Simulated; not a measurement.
## Simulated STM of Au(110)-(1x3)-S, shortbridge site

Aim: Tersoff-Hamann images and vacuum spectra of Au(110)-(1x3)-S, shortbridge site.

Main program and level: unnamed code; plane-wave DFT, LDA, built-in PAW, in the first sound run; inputs show where later runs differ.

## (1) Starting point

The cell holds 16 atoms: 15 Au and 1 S. Cell: a = 12.240 Å, b = 2.885 Å, c = 24.760 Å, α = 90.0°, β = 90.0°, γ = 90.0°. Vacuum lies along c.

## (2) Relaxation

The structure is relaxed first, because levels and dipoles at a surface follow the positions of the outer atoms.

File input.yaml:

```yaml
crystal:
  lattice:
    - [12.24, 0.0, 0.0]
    - [0.0, 2.8849956672, 0.0]
    - [0.0, 0.0, 24.7598717329]
  atoms:
    - { symbol: Au, position: [0.0, 0.0, 0.3432974165] }
    - { symbol: Au, position: [0.33333333, 0.0, 0.3432974165] }
    - { symbol: Au, position: [0.66666667, 0.0, 0.3432974165] }
    - { symbol: Au, position: [0.16666667, 0.5, 0.40155692] }
    - { symbol: Au, position: [0.5, 0.5, 0.40155692] }
    - { symbol: Au, position: [0.83333333, 0.5, 0.40155692] }
    - { symbol: Au, position: [0.0, 0.0, 0.4598164235] }
    - { symbol: Au, position: [0.33333333, 0.0, 0.4598164235] }
    - { symbol: Au, position: [0.66666667, 0.0, 0.4598164235] }
    - { symbol: Au, position: [0.16666667, 0.5, 0.518075927] }
    - { symbol: Au, position: [0.5, 0.5, 0.518075927] }
    - { symbol: Au, position: [0.83333333, 0.5, 0.518075927] }
    - { symbol: Au, position: [0.0, 0.0, 0.5763354305] }
    - { symbol: Au, position: [0.33333333, 0.0, 0.5763354305] }
    - { symbol: Au, position: [0.66666667, 0.0, 0.5763354305] }
    - { symbol: S, position: [0.0, 0.5, 0.6567025835] }
kpoints:
  mp_grid: { grid: [3, 10, 1] }
hamiltonian:
  xc: lda
scf:
  occupations: { method: fermi_dirac, width: 0.1 }
  convergence: { dr2_threshold: 1.0e-08 }
efield:
  axis: 3
  dipole_correction: true
  ramp_position: 0.97
  ramp_width: 0.06
relax:
  f_tol: 0.015
  max_steps: 90
  constraints: [{ sites: [0, 1, 2, 3, 4, 5] }]
output:
  write_potential: true
  write_density: true
  volumetric_format: npy
```

Command:

```console
dft run input.yaml --threads 4 --pin off --max-ram 12288MiB --backend cpu --events-out ev --progress --plain --runs-dir out
```

Numbers of over 12 decimals in the logs are rounded to 6 here.

Log:

```text
Engine: dft, aarch64-unknown-linux-gnu
Pseudopotentials: kind: paw
Pseudopotential: Au, paw, valence charge 19, recommended cutoff 420 eV (normal), Au.paw
Pseudopotential: S, paw, valence charge 6, recommended cutoff 420 eV (normal), S.paw
Functional definition: SPW92
  exchange = slater_x
  correlation = pw_c
Crystal: 16 atoms, lattice volume = 874.329 Å³
Basis set: ecut = 420 eV, 17071 PW (Γ)
Bands: 175, of which v1, the nominal top of the filled ones, is band 146 counted from 1 (145 counted from 0)
Symmetry: 4 space group operations
Space group: Pmm2 (ITA 25), of the structure as read, at distance tolerance 9.6e-5 Å
k-points: 12 of 30
Non-local potential: Au, projectors of the file, l = 0: 3, l = 1: 2, l = 2: 2, l = 3: 1
Non-local potential: S, projectors of the file, l = 0: 2, l = 1: 2, l = 2: 2
PAW form: soft (Blöchl's): semilocal exchange-correlation on the pseudo side does not see the compensation charge
PAW frozen core: Au, regenerated for the run's functional, and the local potential with it (the file was generated under x = pbe(κ = 0.804, μ = 0.219515), c = pbe(β = 0.066725))
PAW frozen core: S, regenerated for the run's functional, and the local potential with it (the file was generated under x = pbe(κ = 0.804, μ = 0.219515), c = pbe(β = 0.066725))
PAW one-centre angular grid: Au, 590 points (default); XC on 64 Gauss nodes
PAW one-centre angular grid: S, 110 points (default); XC on 64 Gauss nodes
Initial density: superposition of atomic densities (neutral atoms: chi_scale 0, normalization atom), corrected by the library's trained network
Initial wavefunctions: pseudopotential atomic-orbital guess
Functional: x = slater, c = lda
SCF iter   1: F=—  HF=-193836.928061 eV  |F-HF|=—  |Δ(HF+E_count)|=         —  Δρ=5.40e-3  dr2=7.62e-1  ethr=1.77e-3  p=-0.117 e·Å  D=-2.43e-2 V/Å  ΔV_dip=0.60 eV  dr2_dipole=2.70e-6  V_vac-E_F(+/−)=5.60/5.00 eV  ⟨swp⟩=8.5  Hψ=9562  notcnv=0  defer=76
efield: sawtooth ramp at fractional position 0.9700 (set: `efield.ramp_position`, or a place that a band, a saddle search or an elastic batch's reference lends), width 0.0600; the density the first Hamiltonian is built on has a dipole p = -0.117 e·Å; the dipole correction subtracts the counter field D = -2.43e-2 V/Å, which shifts the + side's vacuum level by +0.60 eV against the − side's; the planar-averaged density in the ramp window peaks in size at 8.4e-6 e/Å³
preconditioner: auto → LDOS  [metal: Δε(μ)=0.062 eV  Ē_g=8.552 eV  σ=0.100 eV  W_gap=0.15  n_scr=142 (ndim 8)  ℏωp=16.4 eV  f_vac=0.624  D(μ)=5.81/eV (n_scr^D=28)  β→1.0]
SCF iter   2: F=—  HF=-193836.910480 eV  |F-HF|=—  |Δ(HF+E_count)|=   1.76e-2  Δρ=4.57e-3  dr2=2.71e-1  ethr=2.62e-4  p=-0.084 e·Å  D=-1.74e-2 V/Å  ΔV_dip=0.43 eV  dr2_dipole=1.71e-4  V_vac-E_F(+/−)=5.89/5.46 eV  ⟨swp⟩=2.3  Hψ=3595  notcnv=0  defer=186
SCF iter   3: F=—  HF=-193836.855308 eV  |F-HF|=—  |Δ(HF+E_count)|=   5.52e-2  Δρ=1.11e-3  dr2=1.67e-2  ethr=9.32e-5  p=-0.097 e·Å  D=-2.01e-2 V/Å  ΔV_dip=0.50 eV  dr2_dipole=2.81e-5  V_vac-E_F(+/−)=5.82/5.33 eV  ⟨swp⟩=2.0  Hψ=3081  notcnv=0  defer=186
SCF iter   4: F=—  HF=-193836.851354 eV  |F-HF|=—  |Δ(HF+E_count)|=   3.95e-3  Δρ=1.52e-4  dr2=4.20e-4  ethr=5.75e-6  p=-0.096 e·Å  D=-1.98e-2 V/Å  ΔV_dip=0.49 eV  dr2_dipole=1.73e-5  V_vac-E_F(+/−)=5.85/5.36 eV  ⟨swp⟩=3.2  Hψ=3711  notcnv=0  defer=186
SCF iter   5: F=—  HF=-193836.851365 eV  |F-HF|=—  |Δ(HF+E_count)|=   1.10e-5  Δρ=6.41e-5  dr2=8.65e-5  ethr=1.44e-7  p=-0.096 e·Å  D=-1.98e-2 V/Å  ΔV_dip=0.49 eV  dr2_dipole=6.99e-6  V_vac-E_F(+/−)=5.87/5.37 eV  ⟨swp⟩=2.2  Hψ=3419  notcnv=0  defer=186
SCF iter   6: F=—  HF=-193836.851371 eV  |F-HF|=—  |Δ(HF+E_count)|=   6.23e-6  Δρ=2.38e-5  dr2=1.50e-5  ethr=2.97e-8  p=-0.096 e·Å  D=-1.99e-2 V/Å  ΔV_dip=0.49 eV  dr2_dipole=1.05e-6  V_vac-E_F(+/−)=5.87/5.38 eV  ⟨swp⟩=2.0  Hψ=2920  notcnv=0  defer=186
SCF iter   7: F=—  HF=-193836.851583 eV  |F-HF|=—  |Δ(HF+E_count)|=   2.12e-4  Δρ=7.25e-6  dr2=1.10e-6  ethr=5.16e-9  p=-0.096 e·Å  D=-1.99e-2 V/Å  ΔV_dip=0.49 eV  dr2_dipole=1.05e-7  V_vac-E_F(+/−)=5.87/5.38 eV  ⟨swp⟩=2.0  Hψ=3141  notcnv=0  defer=157
SCF iter   8: F=—  HF=-193836.851584 eV  |F-HF|=—  |Δ(HF+E_count)|=   7.54e-7  Δρ=2.84e-6  dr2=9.02e-8  ethr=3.78e-10  p=-0.096 e·Å  D=-1.99e-2 V/Å  ΔV_dip=0.49 eV  dr2_dipole=5.45e-10  V_vac-E_F(+/−)=5.87/5.38 eV  ⟨swp⟩=2.0  Hψ=2962  notcnv=0  defer=157
SCF iter   9: F=—  HF=-193836.851584 eV  |F-HF|=—  |Δ(HF+E_count)|=   2.32e-7  Δρ=1.17e-6  dr2=1.95e-8  ethr=3.44e-12  p=-0.096 e·Å  D=-1.99e-2 V/Å  ΔV_dip=0.49 eV  dr2_dipole=2.64e-11  V_vac-E_F(+/−)=5.87/5.38 eV  ⟨swp⟩=10.8  Hψ=15127  notcnv=0
SCF iter  10: F=-193836.851584 eV  HF=-193836.851584 eV  |F-HF|=9.02e-10  |Δ(HF+E_count)|=   3.57e-8  Δρ=3.40e-7  dr2=2.36e-9  ethr=3.44e-12  p=-0.096 e·Å  D=-1.99e-2 V/Å  ΔV_dip=0.49 eV  dr2_dipole=4.42e-12  V_vac-E_F(+/−)=5.87/5.38 eV  ⟨swp⟩=9.6  Hψ=13910  notcnv=0
SCF 1 converged in 10 iterations: F = -193836.851584 eV  dr2 = 2.36e-9
  greatest PAW one-centre occupation: 1.003 electrons in one spin orbital (limit 2), on the Au atom at site 12 (counted from 0), in its partial waves of l = 0
relax step   1: F+E_penalty+E_count = -193836.85158442 eV  Δ(F+E_penalty+E_count) = +0.000e0 eV  max|allowed force component| = 1.005e0 eV/Å  Δτ_max = 0.0000 Å  (10 SCF iters, accepted)
Initial density: handed on by an earlier stage of this run
Initial wavefunctions: those handed on with the density
iter 1 solved again at ethr=1.09e-4 eV; its pass at ethr=3.10e-3 eV (dr2=3.17e-1 eV) is discarded
SCF iter   1: F=—  HF=-193837.127374 eV  |F-HF|=—  |Δ(HF+E_count)|=         —  Δρ=4.75e-3  dr2=2.49e-1  ethr=1.09e-4  p=-0.096 e·Å  D=-1.99e-2 V/Å  ΔV_dip=0.49 eV  dr2_dipole=1.95e-2  V_vac-E_F(+/−)=5.84/5.34 eV  ⟨swp⟩=2.0  Hψ=8120  notcnv=0  defer=179
efield: sawtooth ramp at fractional position 0.9700 (set: `efield.ramp_position`, or a place that a band, a saddle search or an elastic batch's reference lends), width 0.0600; the density the first Hamiltonian is built on has a dipole p = -0.096 e·Å; the dipole correction subtracts the counter field D = -1.99e-2 V/Å, which shifts the + side's vacuum level by +0.49 eV against the − side's; the planar-averaged density in the ramp window peaks in size at 3.1e-6 e/Å³
preconditioner: auto → LDOS  [metal: Δε(μ)=0.039 eV  Ē_g=8.760 eV  σ=0.100 eV  W_gap=0.10  n_scr=142 (ndim 8)  ℏωp=16.4 eV  f_vac=0.629  D(μ)=6.33/eV (n_scr^D=32)  β→1.0]
[...]
SCF 3 converged in 9 iterations: F = -193837.111118 eV  dr2 = 4.19e-9
relax step   3: F+E_penalty+E_count = -193837.11111792 eV  Δ(F+E_penalty+E_count) = -3.811e-2 eV  max|allowed force component| = 1.219e-1 eV/Å  Δτ_max = 0.0689 Å  (9 SCF iters, accepted)
[...]
relax step   4: F+E_penalty+E_count = -193837.11360538 eV  Δ(F+E_penalty+E_count) = -2.487e-3 eV  max|allowed force component| = 2.337e-2 eV/Å  Δτ_max = 0.0349 Å  (8 SCF iters, accepted)
SCF iter   1: F=—  HF=-193837.113800 eV  |F-HF|=—  |Δ(HF+E_count)|=         —  Δρ=3.13e-4  dr2=6.38e-4  ethr=2.56e-6  p=-0.082 e·Å  D=-1.69e-2 V/Å  ΔV_dip=0.42 eV  dr2_dipole=3.83e-5  V_vac-E_F(+/−)=5.80/5.38 eV  ⟨swp⟩=3.0  Hψ=5132  notcnv=0  defer=187
efield: sawtooth ramp at fractional position 0.9700 (set: `efield.ramp_position`, or a place that a band, a saddle search or an elastic batch's reference lends), width 0.0600; the density the first Hamiltonian is built on has a dipole p = -0.082 e·Å; the dipole correction subtracts the counter field D = -1.69e-2 V/Å, which shifts the + side's vacuum level by +0.42 eV against the − side's; the planar-averaged density in the ramp window peaks in size at 1.9e-6 e/Å³
preconditioner: auto → LDOS  [metal: Δε(μ)=0.022 eV  Ē_g=8.799 eV  σ=0.100 eV  W_gap=0.06  n_scr=142 (ndim 8)  ℏωp=16.4 eV  f_vac=0.630  D(μ)=6.32/eV (n_scr^D=32)  β→1.0]
SCF iter   2: F=—  HF=-193837.113713 eV  |F-HF|=—  |Δ(HF+E_count)|=   8.77e-5  Δρ=1.39e-4  dr2=4.72e-4  ethr=2.19e-7  p=-0.082 e·Å  D=-1.70e-2 V/Å  ΔV_dip=0.42 eV  dr2_dipole=2.33e-5  V_vac-E_F(+/−)=5.80/5.38 eV  ⟨swp⟩=3.0  Hψ=4713  notcnv=0  defer=187
SCF iter   3: F=—  HF=-193837.113625 eV  |F-HF|=—  |Δ(HF+E_count)|=   8.72e-5  Δρ=3.00e-5  dr2=9.56e-6  ethr=1.62e-7  p=-0.082 e·Å  D=-1.69e-2 V/Å  ΔV_dip=0.42 eV  dr2_dipole=1.58e-8  V_vac-E_F(+/−)=5.80/5.38 eV  ⟨swp⟩=2.1  Hψ=3559  notcnv=0  defer=187
SCF iter   4: F=—  HF=-193837.113805 eV  |F-HF|=—  |Δ(HF+E_count)|=   1.79e-4  Δρ=8.89e-6  dr2=1.61e-6  ethr=3.29e-9  p=-0.082 e·Å  D=-1.69e-2 V/Å  ΔV_dip=0.42 eV  dr2_dipole=1.84e-8  V_vac-E_F(+/−)=5.80/5.38 eV  ⟨swp⟩=3.0  Hψ=4446  notcnv=0  defer=187
SCF iter   5: F=—  HF=-193837.113805 eV  |F-HF|=—  |Δ(HF+E_count)|=   4.56e-8  Δρ=2.83e-6  dr2=1.60e-7  ethr=5.53e-10  p=-0.082 e·Å  D=-1.69e-2 V/Å  ΔV_dip=0.42 eV  dr2_dipole=2.94e-9  V_vac-E_F(+/−)=5.80/5.38 eV  ⟨swp⟩=2.2  Hψ=2914  notcnv=0  defer=187
SCF iter   6: F=—  HF=-193837.113805 eV  |F-HF|=—  |Δ(HF+E_count)|=   3.25e-8  Δρ=6.74e-7  dr2=1.14e-8  ethr=5.50e-11  p=-0.082 e·Å  D=-1.69e-2 V/Å  ΔV_dip=0.42 eV  dr2_dipole=9.16e-11  V_vac-E_F(+/−)=5.80/5.38 eV  ⟨swp⟩=2.3  Hψ=3511  notcnv=0  defer=187
SCF iter   7: F=-193837.113805 eV  HF=-193837.113805 eV  |F-HF|=3.52e-9  |Δ(HF+E_count)|=   1.32e-8  Δρ=2.90e-7  dr2=1.24e-9  ethr=3.44e-12  p=-0.082 e·Å  D=-1.69e-2 V/Å  ΔV_dip=0.42 eV  dr2_dipole=4.44e-11  V_vac-E_F(+/−)=5.80/5.38 eV  ⟨swp⟩=10.0  Hψ=13732  notcnv=0
SCF 5 converged in 7 iterations: F = -193837.113805 eV  dr2 = 1.24e-9
relax step   5: F+E_penalty+E_count = -193837.11380467 eV  Δ(F+E_penalty+E_count) = -1.993e-4 eV  max|allowed force component| = 8.583e-3 eV/Å  Δτ_max = 0.0077 Å  (7 SCF iters, accepted)
NSCF: frozen V_eff on 12 k-points
the search or the solves at the SCF's close seem to have found levels that the self-consistency loop had missed (the run counts 1). By its estimate they hold under 1e-12 electrons; where the run keeps them, the occupations were computed again with them
WARN: The output density's exchange-correlation potential varies sharply where the density is thin. Do not read a vacuum level from v_tot or v_xc, or from such a field of the output density. On a cell that repeats whose density bears no net charge and no dipole along the vacuum's axis use v_es (v_loc + v_h of the components); under efield.dipole_correction with no amplitude use v_es + v_field, which holds any externa [...]
SCF converged after 7 iterations
Free energy (F): -193837.113805 eV
Harris-Foulkes:  -193837.113805 eV  (|F-HF|=3.52e-9)
Internal energy: -193836.907440 eV  (E = F + TS)
E sigma→0 (E₀):  -193837.010622 eV
Entropy (-TS):   -0.206365 eV (-12.898 meV/atom)
Fermi energy:    2.180167 eV
Dipole field:    D = -0.016907 V/Å  (p = -0.081692 e·Å, saw-weighted, corrected)
Work function:   Φ+ = 5.7992 eV   Φ− = 5.3806 eV
Levels:          The Fermi level and band energies are counted from a zero that moves with the ramp; work functions are not
--- Per-component energies (eV) ---
  E_band       = -8314.496592
  E_kinetic    = 9175.497885
  E_local      = -471750.184319  (includes V_loc(G=0)·N_el)
  E_nonlocal   = 1253.147402
  E_hartree    = 231363.135527
  E_xc         = -3485.011871
  E_vxc        = -4197.326511  (∫ρ·V_xc dr)
  E_paw        = -141923.118956  (= ΣΔE_a)
  E_vpaw       = -5517.322888  (= ΣTr[D̂ρ^β])
  E_aug_tail   = 0.019870  (compensation charges beyond the density's cutoff)
  E_efield     = 0.000691  (sawtooth field / dipole correction)
  E_vefield    = -4.589781  (∫n·V_field dr)
  E_ewald      = 181521.612370
  E_core_change = 7.993962  (= ΣΔE_core)
  E_smearing   = -0.206365  (= −TS)
  E_closure    = -0.000000  (closes the sum)
  Σ components = -193837.113805   (vs F -193837.113805, Δ=0.00e0)
--- Forces (eV/Å), atoms counted from 1 ---
  atom   1  Au     0.00000000     0.00000000     0.79563267
  atom   2  Au     0.01971393     0.00000000     0.55510904
  atom   3  Au    -0.01971393     0.00000000     0.55510904
  atom   4  Au    -0.11145884     0.00000000    -0.64587067
  atom   5  Au     0.00000000     0.00000000    -0.60646308
  atom   6  Au     0.11145884     0.00000000    -0.64587067
  atom   7  Au     0.00000000     0.00000000    -0.00218363
  atom   8  Au    -0.00045136     0.00000000     0.00640775
  atom   9  Au     0.00045136     0.00000000     0.00640775
  atom  10  Au    -0.00092463     0.00000000    -0.00400349
  atom  11  Au     0.00000000     0.00000000    -0.00858303
  atom  12  Au     0.00092463     0.00000000    -0.00400349
  atom  13  Au     0.00000000     0.00000000     0.00250931
  atom  14  Au    -0.00091250     0.00000000    -0.00180770
  atom  15  Au     0.00091250     0.00000000    -0.00180770
  atom  16  S      0.00000000     0.00000000     0.00022187
  max |Σ_I F_I| component: 8.04e-4 eV/Å
--- Band table (eV; the first three rows and the last of 12) ---
  k-point 0: bands = [... 142 lower, 0.5110, 0.6827, 0.7896, 0.9241, 1.1682, 1.8175, 1.8207, 2.7138, ... 25 higher]
  k-point 1: bands = [... 142 lower, 0.5255, 0.8755, 1.1428, 1.2505, 1.5119, 2.1396, 2.1965, 3.0211, ... 25 higher]
  k-point 2: bands = [... 142 lower, 0.8449, 1.3616, 1.6632, 1.9766, 2.0957, 2.6395, 2.7895, 2.9529, ... 25 higher]
  k-point 11: bands = [... 142 lower, 2.3715, 2.6606, 2.8159, 2.9887, 3.4375, 3.5701, 3.9875, 4.6176, ... 25 higher]
--- Relaxed structure (5 steps of the walk, 5 accepted, 0 SCFs on fresh bases) ---
  F+E_penalty+E_count = -193837.11380467 eV   max|allowed force component| = 8.583e-3 eV/Å
  atoms:
    - { symbol: Au, position: [0.0, 0.0, 0.343297] }
    - { symbol: Au, position: [0.333333, 0.0, 0.343297] }
    - { symbol: Au, position: [0.66666667, 0.0, 0.343297] }
    - { symbol: Au, position: [0.16666667, 0.5, 0.401557] }
    - { symbol: Au, position: [0.5, 0.5, 0.401557] }
    - { symbol: Au, position: [0.83333333, 0.5, 0.401557] }
    - { symbol: Au, position: [0.0, 0.0, 0.460108] }
    - { symbol: Au, position: [0.334074, 0.0, 0.456719] }
    - { symbol: Au, position: [0.665926, 0.0, 0.456719] }
    - { symbol: Au, position: [0.164288, 0.5, 0.517666] }
    - { symbol: Au, position: [0.5, 0.5, 0.520272] }
    - { symbol: Au, position: [0.835712, 0.5, 0.517666] }
    - { symbol: Au, position: [0.0, 0.0, 0.576541] }
    - { symbol: Au, position: [0.330370, 0.0, 0.567415] }
    - { symbol: Au, position: [0.669630, 0.0, 0.567415] }
    - { symbol: S, position: [0.0, 0.5, 0.650974] }
```

Run time: 6 min. Hardware: 4 threads of Arm Neoverse V1, shared host; peak memory 3.3 GiB.

This run has no spin polarisation although its electron count is odd.

Relaxation path:

```tsv
step	energy less that of the first step (eV)	largest force component (eV/Å)
1	0.0000	1.0051
2	-0.2214	0.4723
3	-0.2595	0.1219
4	-0.2620	0.0234
5	-0.2622	0.0086
```

Forces are held to the 4 operations that the run works with; a distortion that breaks them can't arise in this run.

The atoms that moved most (Å):

```tsv
atom	dx	dy	dz	length
Au14	-0.036	0.000	-0.221	0.224
Au15	0.036	0.000	-0.221	0.224
S16	0.000	0.000	-0.142	0.142
Au8	0.009	0.000	-0.077	0.077
Au9	-0.009	0.000	-0.077	0.077
Au11	0.000	0.000	0.054	0.054
Au10	-0.029	0.000	-0.010	0.031
Au12	0.029	0.000	-0.010	0.031
```

Numbers from this step:

* energy at zero smearing: -193837.0106 eV
* work function, upper face: 5.799 eV
* work function, lower face: 5.381 eV
* dipole along the normal: -0.08169 e·Å
* step between the vacuum levels: 0.4186 eV

The relaxation took 5 steps and lowered the energy by 0.26 eV; the largest force on the free atoms ends at 0.0086 eV/Å.

The work function of the upper face is 5.80 eV.

(Part 1 of 3 ends here.)

[Logs are printed without paths, hosts, clocks, repeated set-up lines and the standing remarks that a program may print on its own settings, such as how far it seeks lower states.]

[Hosts, paths, dates, database ids (printed as entryN), source tags and the programs' standing remarks are cut or masked in the printed files.]
